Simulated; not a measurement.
## BN (honeycomb monolayer): a many-body input that goes wrong, and its mend

A first try at the G0W0 gap of BN (honeycomb monolayer), what the program said, and an input that works.

Main program and level: unnamed code; G0W0 on PBE, plane waves, PAW.

## (1) The starting structure

The cell holds 2 atoms: 1 B and 1 N. Cell: a = 2.511 Å, b = 2.511 Å, c = 23.200 Å, α = 90.0°, β = 90.0°, γ = 120.0°. Vacuum lies along c.

The structure was relaxed with PBE. The runs that relaxed it are not among those shown. The default PAW set here is soft_1. Its files were made with PBE. The Coulomb interaction is cut off across the vacuum.

## (2) First try

File input.yaml:

```yaml
crystal:
  lattice:
    - [2.5113596671, 0.0, 0.0]
    - [-1.2556798335, 2.1749012698, 0.0]
    - [0.0, 0.0, 23.2]
  atoms:
    - { symbol: B, position: [0.3333333333, 0.6666666667, 0.4999996742] }
    - { symbol: "N", position: [0.6666666667, 0.3333333333, 0.5000003258] }
  periodic: [true, true, false]
kpoints:
  mp_grid: { grid: [9, 9, 1] }
hamiltonian:
  xc: pbe
  pseudopotentials: { kind: paw, paw: { folder: "./paw" } }
scf:
  occupations: { method: fixed }
gw:
  n_empty_bands: 133
  ecut_chi: 60
  qp_bands: [v2, c2]
  qp_kpoints: band_edges
  screening: { model: contour_deformation }
  plasmon_pole_fit_frequency: 20
```

The run is started by

```bash
$ dft run input.yaml --threads 3 --pin off --max-ram 92160MiB --backend cpu --events-out ev --progress --plain --runs-dir out
```

Numbers of over 12 decimals in the logs are rounded to 6 here.

Output:

```text
Error: inconsistent input (gw.plasmon_pole_fit_frequency, gw.screening.model): the fit frequency is the Godby–Needs plasmon-pole model's, and contour deformation fits no pole — remove gw.plasmon_pole_fit_frequency, or set gw.screening.model: godby_needs
```

Wall time 0.05 s (3 threads of AMD EPYC 7R13 (Zen 3), shared host); peak memory 0.04 GiB.

**What went wrong?**

The input was rejected at the start.

The program's message: “Error: inconsistent input (gw.plasmon_pole_fit_frequency, gw.screening.model): the fit frequency is the Godby–Needs plasmon-pole model's, and contour deformation fits no pole — remove gw.plasmon_pole_ …”

The fault: fit frequency beside contour deformation. Contour deformation fits no pole, so the key has no meaning there.

## (3) A better input

G0W0 replaces the xc potential by the self-energy, built once from these orbitals. Only a window of levels is corrected, while the sums run over the empty bands that the input names.

input.yaml, the sections that differ from step 2:

```yaml
kpoints:
  mp_grid: { grid: [6, 6, 1] }
gw:
  n_empty_bands: 154
  ecut_chi: 66.0
  qp_bands: [v2, c2]
  qp_kpoints: band_edges
  screening: { model: contour_deformation }
# crystal, hamiltonian, scf: as in step 2
```

The run is started by

```bash
$ dft run input.yaml --threads 3 --pin off --max-ram 92160MiB --backend cuda --events-out ev --progress --plain --runs-dir out --devices 1 --max-vram 13GiB
```

Output:

```text
Warning: the atoms were moved onto the symmetric positions of the space group found under crystal.symmetry.tolerance 1.0e-5 (fractional; no operation is sought that the atoms, as they stand in a round, miss by more than twice it, and no atom is moved by as much as it), and the run uses the moved positions. Before a round's move an operation carried an atom to 1.51e-5 Å from where it should land, the largest such dist [...]
GPUs: using 1 of 1 available (devices: 1).
[...]
device memory: the entry about to start is reckoned to put 0.9 GiB on a device that reports 62.7 GiB free (of which the cap on the GPU budget leaves the run 13.0 GiB)
GPU FFT provider: cuFFT
GPU libraries: cuBLAS 13.8.2, cuFFT 12.4.0, cuSOLVER 12.3.4
Crystal: 2 atoms, lattice volume = 126.717 Å³
Basis set: ecut = 420 eV, 2471 PW (Γ)
Bands: 8, of which v1, the nominal top of the filled ones, is band 4 counted from 1 (3 counted from 0)
Symmetry: 12 space group operations
[...]
0     3     -7.1672   -23.6071     3.3992   -19.1581  0.7992    -8.2321    -8.2169  root
     0     4     -7.1672   -23.6071     3.3992   -19.1581  0.7992    -8.2321    -8.2169  root
     0     5     -1.1232    -1.4719    -1.7372    -3.8371  0.9033    -0.4917    -0.4951  root
     0     6     -0.2275    -0.5884    -0.8836    -1.7889  0.9402     0.0899     0.0893  root
     1     3     -9.1297   -23.5302     3.8323   -18.4412  0.7815   -10.4150   -10.3863  root
     1     4     -8.0473   -23.4146     3.5700   -18.7183  0.7925    -9.1928    -9.1735  root
     1     5     -0.2338    -1.4453    -1.7570    -3.8481  0.9012     0.4158     0.4120  root
     1     6      0.6072    -0.7916    -0.9798    -2.1584  0.9336     0.9952     0.9941  root
[...]
6     3    -12.9717   -23.9015     5.0671   -17.2967  0.7320   -14.5800   -14.5095  root
     6     4     -5.8184   -20.6114     2.4519   -17.1762  0.7942    -6.8147    -6.8017  root
     6     5     -1.1546    -6.0530    -3.8161   -11.4614  0.8159     0.4749     0.4377  root
     6     6      6.5330    -2.4724    -3.2409    -6.7903  0.8760     7.5203     7.6100  root
[key lines of the parts left out:]
SCF converged after 8 iterations
Free energy (F): -542.434036 eV
Fermi energy:    -5.818395 eV
```

Wall time 19 s (1 × NVIDIA H100 80GB HBM3 (shared by 6 runs) with 3 threads); peak memory 1.1 GiB; 5.8 s of CPU time.

The column dr2 measures how far the density is from self-consistency, as an energy; F and HF (Harris–Foulkes) agree once it is small.

Numbers from this step:

| Property | Result |
| --- | --- |
| bands summed | 158 |
| plane waves in the screening matrix | 169 |
| q-points in the mesh | 36 |
| G0W0 gap on the mesh | 6.307 eV |
| k of the valence top | 0.3333, 0.3333, 0 |
| k of the conduction bottom | 0, 0, 0 |
| starting gap on the mesh | 4.664 eV |
| Z at the valence top | 0.7942 |
| Z at the conduction bottom | 0.9033 |
| least direct G0W0 gap on the computed points | 7.239 eV |

The gap on the mesh goes from 4.66 eV to 6.31 eV, a correction of +1.64 eV, though a band edge has moved to another state.

## (4) What came out

```
first try  : refused after 0.05 s
better run : G0W0 gap on the mesh 6.31 eV (6×6×1 mesh, 154 empty bands, screening to 66 eV)
```

In words: The second run differs in: mesh, empty bands, screening cutoff (eV) and plasmon pole fit frequency. Bands and cutoff are finite, so the gap is not at the basis limit. The miss can reach some tenths of an eV and take either sign; the mesh is an error of its own. The mesh in the plane is coarse for a sheet; gap and any exciton binding can still move on denser ones.

[Paths, hosts, dates, memory and timing lines, banners, echoed tables and standing remarks are left out of the program output.]

[Logs are printed without paths, hosts, clocks, repeated set-up lines and the standing remarks that a program may print on its own settings, such as how far it seeks lower states.]

[Runs of the session that timed out or met a known fault of the program may be left out.]

[Cells called generated may have been cut or substituted from an entry of the Crystallography Open Database or the Materials Project.]

[Hosts, paths, dates, database ids (printed as entryN), source tags and the programs' standing remarks are cut or masked in the printed files.]
